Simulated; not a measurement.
# Pt(110) / 1 layer Rh(110) / Pt(110): resistance against film thickness

Aim: what a thin film of another metal adds to the resistance, first Pt(110) / 1 layer Rh(110) / Pt(110).

Calculated with an electronic-structure code; plane-wave DFT, LDA, PAW files; ballistic transport by layer matching (Landauer), zero bias; PAW set soft_1.

Report form: the programs' logs are mostly left out.

## 1. The structure

The cell holds 14 atoms: 13 Pt and 1 Rh. Its edges and angles: a = 2.773 Å, b = 3.922 Å, c = 19.290 Å, α = 90.0°, β = 90.0°, γ = 90.0°. It derives from Pt and Rh. Regions: lead, 13 atoms (13 Pt); films, 1 atom (1 Rh). The structure is stacked along c, and the current runs across the ab planes.

## 2. With 1 layer

The film is laid into the lead at the lead's in-plane lattice, and the cell closes on the lead's own image. The mesh across the current, 26×18, is finer than the density's, because channels open and close sharply across the zone. Energies from -1 to 1 eV in steps of 0.036 eV cover the slope of the Fermi function at 300 K, so the program can form a conductance.

File input.yaml:

```yaml
crystal:
  lattice:
    - [2.7731313745, 0.0, 0.0]
    - [0.0, 3.9218, 0.0]
    - [0.0, 0.0, 19.2897914044]
  atoms:
    - { symbol: Pt, position: [0.0, 0.0, 0.0359404013] }
    - { symbol: Pt, position: [0.5, 0.5, 0.1078212038] }
    - { symbol: Pt, position: [0.0, 0.0, 0.1797020064] }
    - { symbol: Pt, position: [0.5, 0.5, 0.2515828089] }
    - { symbol: Pt, position: [0.0, 0.0, 0.3234636115] }
    - { symbol: Pt, position: [0.5, 0.5, 0.395344414] }
    - { symbol: Rh, position: [0.0, 0.0, 0.4640595987] }
    - { symbol: Pt, position: [0.5, 0.5, 0.5327747834] }
    - { symbol: Pt, position: [0.0, 0.0, 0.604655586] }
    - { symbol: Pt, position: [0.5, 0.5, 0.6765363885] }
    - { symbol: Pt, position: [0.0, 0.0, 0.7484171911] }
    - { symbol: Pt, position: [0.5, 0.5, 0.8202979936] }
    - { symbol: Pt, position: [0.0, 0.0, 0.8921787962] }
    - { symbol: Pt, position: [0.5, 0.5, 0.9640595987] }
kpoints:
  mp_grid: { grid: [13, 10, 2] }
hamiltonian:
  xc: lda
  pseudopotentials: { kind: paw, paw: { folder: soft_1 }, xc_functional: pbe }
scf:
  occupations: { method: fermi_dirac, width: 0.1 }
output:
  transmission: { leads: [[0, 1]], kmesh: [26, 18], e_range: [-1.0, 1.0], de: 0.036 }
  write_potential: true
  write_density: true
  volumetric_format: npy
  elf: true
```

On the command line:

```
$ dft run input.yaml --threads 4 --pin off --max-ram 8192MiB --backend cpu --events-out ev --progress --plain --runs-dir out
```

Wall time 4.3 min (4 threads of AMD EPYC 9B45 (Zen 5), shared host); peak memory 2.1 GiB; 15 min of CPU time.

This step gave:

* free energy: -165480.6161 eV
* energy at zero smearing: -165480.2291 eV
* Fermi energy: 22.99 eV
* cell area: 10.88 Å²
* step of the lead's potential: 5 meV
* ballistic conductance of the lead: 2.14e15 S/m²
* estimated errors of the lead's conductance: 0, 4, 0.5 % (band edges, k-mesh, distance from neutral)
* lead conductance per cell: 3.008 G₀
* conductance of the junction: 1.72e15 S/m²
* junction conductance per cell: 2.420 G₀
* estimated errors of the junction's conductance: 0.5, 2.1, 3.7, 11.3, 0.6 % (energy step, band edges, k-mesh, leads' steps, distance from neutral)
* area resistance that the stack adds (contact term taken off, spin by spin): 0.1136 fΩ m²

Per spin. Transmission, zone mean against energy, zero at the Fermi level:

```csv
energy (eV),"transmission, zone mean"
-1.000,2.33
-0.892,2.38
-0.820,2.39
-0.712,2.41
-0.640,2.48
-0.532,2.53
-0.424,2.63
-0.352,2.70
-0.244,2.81
-0.208,2.82
-0.136,2.74
-0.064,2.60
0.008,2.42
0.044,2.26
0.116,1.92
0.224,1.64
0.332,1.50
0.404,1.45
0.512,1.11
0.620,1.15
0.692,1.16
0.800,1.20
0.872,1.21
0.980,1.23
```

Per spin. Table of open channels, zone mean, lead by energy, zero at the Fermi level:

```csv
energy (eV),"open channels, zone mean, lead"
-1.000,2.72
-0.892,2.76
-0.820,2.79
-0.712,2.76
-0.640,2.88
-0.532,2.94
-0.424,3.07
-0.352,3.13
-0.244,3.32
-0.136,3.34
-0.064,3.22
0.008,3.03
0.044,2.85
0.116,2.28
0.224,1.91
0.332,1.64
0.404,1.63
0.512,1.15
0.620,1.19
0.692,1.19
0.800,1.22
0.872,1.23
0.980,1.25
```

Transmission over k1 and k2. At 0.0080 eV from the Fermi level.

Ten even steps from '_' (0.00) to '@' (4.63):
```
##==****--::::--====++**++++++**++====--::::--****==
@@**++**======----****++==**==++****----======**++**
%%%%--**++==******======++**++======******==++**--%%
==----++++**######**::..**##**..::**######**++++----
====++++++++******::====++##++====::******++++++++==
====**++++++++++==========**==========++++++++++**==
======****++++--==========**==========--++++****====
**%%==##**++++++========++**++========++++++**##==%%
@@####****++++++========++**++========++++++****####
**%%==##**++++++========++**++========++++++**##==%%
======****++++--==========**==========--++++****====
====**++++++++++==========**==========++++++++++**==
====++++++++******::====++##++====::******++++++++==
==----++++**######**::..**##**..::**######**++++----
%%%%--**++==******======++**++======******==++**--%%
@@**++**======----****++==**==++****----======**++**
##==****--::::--====++**++++++**++====--::::--****==
++**==::__==========--++++++++++--==========__::==**
```
Columns: k1 (b1) from -0.5 to 0.462; rows upwards: k2 (b2) from -0.5 to 0.444.

Open channels over k1 and k2. At 0.0080 eV from the Fermi level.

Ten even steps from '_' (0.00) to '@' (6.00):
```
@@++****--....------**************------....--****++
@@******--------++******************++--------******
@@@@--****--********++--******--++********--****--@@
------++************--..******..--************++----
----**++++********----**++**++**----********++++**--
----****++++****----------++----------****++++****--
------**++++++------------++------------++++++**----
****--**++++++++--------++**++--------++++++++**--**
@@******++++++++--------++**++--------++++++++******
****--**++++++++--------++**++--------++++++++**--**
------**++++++------------++------------++++++**----
----****++++****----------++----------****++++****--
----**++++********----**++**++**----********++++**--
------++************--..******..--************++----
@@@@--****--********++--******--++********--****--@@
@@******--------++******************++--------******
@@++****--....------**************------....--****++
******--__------------**********------------__--****
```
Columns: k1 (b1) from -0.5 to 0.462; rows upwards: k2 (b2) from -0.5 to 0.444.

ELF in the ca plane at fractional y = 0.000, with atoms of Pt and Rh within 0.2 Å of it. It is the smooth field of the valence electrons, not physical close to the nuclei.

Ten even steps from '0' (0.12) to '9' (0.75), each cell a mean:
```
77763236777522367764215898512467763225777632
66642124666311256652113676311356652113666421
33321012333100123321001232100123321001333210
22210001222100012210001111100012210001222100
22210001222100122221001121100122221001222100
55531113554211245542112454211245542112455311
77752125777422367763215888412367763224777521
77763236777522467764226999522467764225777632
```
Columns run along c (16.0 Å, from fractional 0.01 to 0.84 of the cell), rows up along a (2.8 Å). Atoms in or near the plane, at fractional coordinates: Pt at (0.04, 0.00), Pt at (0.18, 0.00), Pt at (0.32, 0.00), Rh at (0.46, 0.00), Pt at (0.60, 0.00), Pt at (0.75, 0.00).

Valence density in the ca plane at fractional y = 0.000, with atoms of Pt and Rh within 0.2 Å of it. It is the smooth field of the valence electrons, not physical close to the nuclei.

Values in units of 1e0 e/Å³, 5 rows by 16 columns, each cell a mean:
```
7.1 1.7 1.8 7.1 0.8 3.3 6.0 0.5 5.7 3.9 0.8 7.0 1.9 1.6 7.2 0.9
1.3 0.4 0.4 1.3 0.3 0.7 1.1 0.2 0.9 0.7 0.3 1.3 0.4 0.4 1.3 0.3
0.4 0.2 0.2 0.4 0.2 0.3 0.4 0.2 0.3 0.3 0.2 0.4 0.2 0.2 0.4 0.2
2.8 0.7 0.8 2.8 0.4 1.3 2.4 0.3 2.0 1.4 0.4 2.8 0.8 0.7 2.8 0.4
9.0 2.2 2.4 8.9 1.0 4.2 7.6 0.6 7.5 5.2 1.0 8.9 2.5 2.1 9.0 1.2
```
Columns run along c (16.0 Å, from fractional 0.01 to 0.84 of the cell), rows up along a (2.8 Å). Atoms in or near the plane, at fractional coordinates: Pt at (0.04, 0.00), Pt at (0.18, 0.00), Pt at (0.32, 0.00), Rh at (0.46, 0.00), Pt at (0.60, 0.00), Pt at (0.75, 0.00).

Electrostatic potential energy in the ca plane at fractional y = 0.000, with atoms of Pt and Rh within 0.2 Å of it. With pseudopotentials it is smooth inside the atoms' cores, unlike the true potential.

Ten even steps from '0' (-53 eV) to '9' (26 eV), each cell a mean:
```
10148983001599720027984101589720027985100489
42369996324899853358997434799853358997423699
87799999778999987789999878999987789999877999
99999999999999999999999999999999999999999999
98899999889999998899999989999998899999988999
64579997546899974479998656899974479998645799
21158984112699731137995212699731137996211589
00038973000589610026984000489610026984000379
```
Columns run along c (16.0 Å, from fractional 0.01 to 0.84 of the cell; values clipped at the 3rd and 97th percentile), rows up along a (2.8 Å). Atoms in or near the plane, at fractional coordinates: Pt at (0.04, 0.00), Pt at (0.18, 0.00), Pt at (0.32, 0.00), Rh at (0.46, 0.00), Pt at (0.60, 0.00), Pt at (0.75, 0.00).

The lead's potential steps by 5 meV from period to period, small in itself. The program estimates the junction's conductance to 3.7 % from the k-mesh, 0.6 % from the leads' distance from neutral and 11 % from their steps.

By hand: 1/G − 1/G_lead = 1/1.724 − 1/2.143 = 0.113 fΩ m² with G in 10¹⁵ S/m².

## 3. With 3 layers, film layers 3

The stack now holds 3 film layers; the k-mesh follows the cell, and the energies span -0.27 to 0.27 eV.

System of this step: Pt(110) / 3 layers Rh(110) / Pt(110). The cell holds 16 atoms: 13 Pt and 3 Rh. Its edges and angles: a = 2.773 Å, b = 3.922 Å, c = 21.819 Å, α = 90.0°, β = 90.0°, γ = 90.0°. It derives from Pt and Rh. Regions: lead, 13 atoms (13 Pt); films, 3 atoms (3 Rh). The structure is stacked along c, and the current runs across the ab planes.

File input.yaml:

```yaml
crystal:
  lattice:
    - [2.7731313745, 0.0, 0.0]
    - [0.0, 3.9218, 0.0]
    - [0.0, 0.0, 21.8186663453]
  atoms:
    - { symbol: Pt, position: [0.0, 0.0, 0.031774758] }
    - { symbol: Pt, position: [0.5, 0.5, 0.0953242741] }
    - { symbol: Pt, position: [0.0, 0.0, 0.1588737901] }
    - { symbol: Pt, position: [0.5, 0.5, 0.2224233062] }
    - { symbol: Pt, position: [0.0, 0.0, 0.2859728223] }
    - { symbol: Pt, position: [0.5, 0.5, 0.3495223383] }
    - { symbol: Rh, position: [0.0, 0.0, 0.4102731449] }
    - { symbol: Rh, position: [0.5, 0.5, 0.468225242] }
    - { symbol: Rh, position: [0.0, 0.0, 0.5261773391] }
    - { symbol: Pt, position: [0.5, 0.5, 0.5869281456] }
    - { symbol: Pt, position: [0.0, 0.0, 0.6504776617] }
    - { symbol: Pt, position: [0.5, 0.5, 0.7140271777] }
    - { symbol: Pt, position: [0.0, 0.0, 0.7775766938] }
    - { symbol: Pt, position: [0.5, 0.5, 0.8411262099] }
    - { symbol: Pt, position: [0.0, 0.0, 0.9046757259] }
    - { symbol: Pt, position: [0.5, 0.5, 0.968225242] }
kpoints:
  mp_grid: { grid: [13, 10, 2] }
hamiltonian:
  xc: lda
  pseudopotentials: { kind: paw, paw: { folder: soft_1 }, xc_functional: pbe }
scf:
  occupations: { method: fermi_dirac, width: 0.1 }
output:
  transmission:
    leads: [[0, 1]]
    kmesh: [26, 18]
    e_range: [-0.27, 0.27]
    de: 0.036
  write_potential: true
  write_density: true
  volumetric_format: npy
```

Elapsed: 2.7 min, on 4 threads; peak memory 2.6 GiB; 9.1 min of CPU time.

Numbers from this step:

```yaml
free_energy: -178037.9035 eV
energy_at_zero_smearing: -178037.4751 eV
fermi_energy: 22.89 eV
step_of_the_lead_s_potential: 5.1 meV
ballistic_conductance_of_the_lead: 2.15e15 S/m²
estimated_errors_of_the_lead_s_conductance: 0, 4, 0.3 % (band edges, k-mesh, distance from neutral)
lead_conductance_per_cell: 3.015 G₀
conductance_of_the_junction: 1.39e15 S/m²
junction_conductance_per_cell: 1.944 G₀
estimated_errors_of_the_junction_s_conductance: 0.1, 0.4, 3.7, 3.1, 0.4 % (energy step, band edges, k-mesh, leads' steps, distance from neutral)
area_resistance_that_the_stack_adds_contact_term_taken_off_spin_by_spin: 0.2568 fΩ m²
```

Per spin. The transmission, zone mean by energy, zero at the Fermi level:

```csv
energy (eV),"transmission, zone mean"
-0.270,2.27
-0.234,2.30
-0.198,2.31
-0.162,2.31
-0.126,2.25
-0.090,2.19
-0.054,2.10
-0.018,2.01
0.018,1.88
0.054,1.80
0.090,1.67
0.126,1.58
0.162,1.51
0.198,1.47
0.234,1.43
0.270,1.29
```

The conductance of the junction is 1.4e15 S/m², 20 % under the 1.7e15 S/m² of the last finished run.

## 4. With 5 layers, k-mesh 13×10×1, film layers 5

The stack now holds 5 film layers; the k-mesh follows the cell, and the energies span -0.27 to 0.27 eV.

System of this step: Pt(110) / 5 layers Rh(110) / Pt(110). The cell holds 18 atoms: 13 Pt and 5 Rh. Cell: a = 2.773 Å, b = 3.922 Å, c = 24.348 Å, α = 90.0°, β = 90.0°, γ = 90.0°. It derives from Pt and Rh. Regions: lead, 13 atoms (13 Pt); films, 5 atoms (5 Rh). The structure is stacked along c, and the current runs across the ab planes.

input.yaml, the sections that differ from step 3:

```yaml
crystal:
  lattice:
    - [2.7731313745, 0.0, 0.0]
    - [0.0, 3.9218, 0.0]
    - [0.0, 0.0, 24.3475412862]
  atoms:
    - { symbol: Pt, position: [0.0, 0.0, 0.0284744499] }
    - { symbol: Pt, position: [0.5, 0.5, 0.0854233496] }
    - { symbol: Pt, position: [0.0, 0.0, 0.1423722493] }
    - { symbol: Pt, position: [0.5, 0.5, 0.199321149] }
    - { symbol: Pt, position: [0.0, 0.0, 0.2562700488] }
    - { symbol: Pt, position: [0.5, 0.5, 0.3132189485] }
    - { symbol: Rh, position: [0.0, 0.0, 0.3676598287] }
    - { symbol: Rh, position: [0.5, 0.5, 0.4195926894] }
    - { symbol: Rh, position: [0.0, 0.0, 0.4715255501] }
    - { symbol: Rh, position: [0.5, 0.5, 0.5234584109] }
    - { symbol: Rh, position: [0.0, 0.0, 0.5753912716] }
    - { symbol: Pt, position: [0.5, 0.5, 0.6298321518] }
    - { symbol: Pt, position: [0.0, 0.0, 0.6867810515] }
    - { symbol: Pt, position: [0.5, 0.5, 0.7437299512] }
    - { symbol: Pt, position: [0.0, 0.0, 0.800678851] }
    - { symbol: Pt, position: [0.5, 0.5, 0.8576277507] }
    - { symbol: Pt, position: [0.0, 0.0, 0.9145766504] }
    - { symbol: Pt, position: [0.5, 0.5, 0.9715255501] }
kpoints:
  mp_grid: { grid: [13, 10, 1] }
# hamiltonian, scf, output: as in step 3
```

It took 2.8 min on 4 threads; peak memory 2.2 GiB; 9.3 min of CPU time.

Numbers from this step:

```
free energy                                                                : -190595.2322 eV
energy at zero smearing                                                    : -190594.7793 eV
Fermi energy                                                               : 22.80 eV
step of the lead's potential                                               : 2.6 meV
estimated errors of the lead's conductance                                 : 0, 4, 0.4 % (band edges, k-mesh, distance from neutral)
lead conductance per cell                                                  : 3.014 G₀
conductance of the junction                                                : 1.32e15 S/m²
junction conductance per cell                                              : 1.850 G₀
estimated errors of the junction's conductance                             : 0.3, 1.5, 4.8, 2, 0.4 % (energy step, band edges, k-mesh, leads' steps, distance from neutral)
area resistance that the stack adds (contact term taken off, spin by spin) : 0.2933 fΩ m²
```

Per spin. Table of transmission, zone mean by energy, zero at the Fermi level:

```csv
energy (eV),"transmission, zone mean"
-0.270,2.10
-0.234,2.12
-0.198,2.15
-0.162,2.12
-0.126,2.06
-0.090,2.04
-0.054,1.96
-0.018,1.90
0.018,1.81
0.054,1.75
0.090,1.66
0.126,1.58
0.162,1.55
0.198,1.51
0.234,1.46
0.270,1.37
```

The conductance of the junction is 1.3e15 S/m², 4.9 % under the 1.4e15 S/m² of the last finished run, no more than the error estimates, leads' steps apart, of 3.7 and 4.8 % together.

## 5. With 7 layers, k-mesh 13×10×1, film layers 7

The stack now holds 7 film layers; the k-mesh follows the cell, and the energies span -0.27 to 0.27 eV.

System of this step: Pt(110) / 7 layers Rh(110) / Pt(110). The cell holds 20 atoms: 13 Pt and 7 Rh. Its edges and angles: a = 2.773 Å, b = 3.922 Å, c = 26.876 Å, α = 90.0°, β = 90.0°, γ = 90.0°. It derives from Pt and Rh. Regions: lead, 13 atoms (13 Pt); films, 7 atoms (7 Rh). The structure is stacked along c, and the current runs across the ab planes.

input.yaml, the sections that differ from step 4:

```yaml
crystal:
  lattice:
    - [2.7731313745, 0.0, 0.0]
    - [0.0, 3.9218, 0.0]
    - [0.0, 0.0, 26.8764162271]
  atoms:
    - { symbol: Pt, position: [0.0, 0.0, 0.0257952116] }
    - { symbol: Pt, position: [0.5, 0.5, 0.0773856348] }
    - { symbol: Pt, position: [0.0, 0.0, 0.128976058] }
    - { symbol: Pt, position: [0.5, 0.5, 0.1805664812] }
    - { symbol: Pt, position: [0.0, 0.0, 0.2321569044] }
    - { symbol: Pt, position: [0.5, 0.5, 0.2837473276] }
    - { symbol: Rh, position: [0.0, 0.0, 0.3330657177] }
    - { symbol: Rh, position: [0.5, 0.5, 0.3801120746] }
    - { symbol: Rh, position: [0.0, 0.0, 0.4271584315] }
    - { symbol: Rh, position: [0.5, 0.5, 0.4742047884] }
    - { symbol: Rh, position: [0.0, 0.0, 0.5212511453] }
    - { symbol: Rh, position: [0.5, 0.5, 0.5682975022] }
    - { symbol: Rh, position: [0.0, 0.0, 0.6153438591] }
    - { symbol: Pt, position: [0.5, 0.5, 0.6646622492] }
    - { symbol: Pt, position: [0.0, 0.0, 0.7162526724] }
    - { symbol: Pt, position: [0.5, 0.5, 0.7678430956] }
    - { symbol: Pt, position: [0.0, 0.0, 0.8194335188] }
    - { symbol: Pt, position: [0.5, 0.5, 0.871023942] }
    - { symbol: Pt, position: [0.0, 0.0, 0.9226143652] }
    - { symbol: Pt, position: [0.5, 0.5, 0.9742047884] }
# kpoints, hamiltonian, scf, output: as in step 4
```

The job ended after 3 min (4 threads; peak memory 2.5 GiB).

Numbers from this step:

- free energy: -203152.2953 eV
- energy at zero smearing: -203151.7782 eV
- Fermi energy: 22.74 eV
- step of the lead's potential: 2.7 meV
- ballistic conductance of the lead: 2.13e15 S/m²
- estimated errors of the lead's conductance: 0, 4, 1.1 % (band edges, k-mesh, distance from neutral)
- lead conductance per cell: 2.986 G₀
- conductance of the junction: 1.30e15 S/m²
- junction conductance per cell: 1.826 G₀
- estimated errors of the junction's conductance: 0.1, 1.2, 5.4, 2.6, 1 % (energy step, band edges, k-mesh, leads' steps, distance from neutral)
- area resistance that the stack adds (contact term taken off, spin by spin): 0.2987 fΩ m²

Per spin. Table of transmission, zone mean by energy, zero at the Fermi level:

```csv
energy (eV),"transmission, zone mean"
-0.270,2.06
-0.234,2.08
-0.198,2.10
-0.162,2.07
-0.126,2.01
-0.090,1.98
-0.054,1.92
-0.018,1.87
0.018,1.78
0.054,1.71
0.090,1.57
0.126,1.50
0.162,1.47
0.198,1.46
0.234,1.42
0.270,1.35
```

The conductance of the junction is 1.3e15 S/m², 1.3 % under the 1.3e15 S/m² of the last finished run, within the error estimates, leads' steps apart, of 4.8 and 5.4 %.

[end of part 1 of 2]

[Logs are printed without paths, hosts, clocks, repeated set-up lines and the standing remarks that a program may print on its own settings, such as how far it seeks lower states.]

[Hosts, paths, dates, database ids (printed as entryN), source tags and the programs' standing remarks are cut or masked in the printed files.]
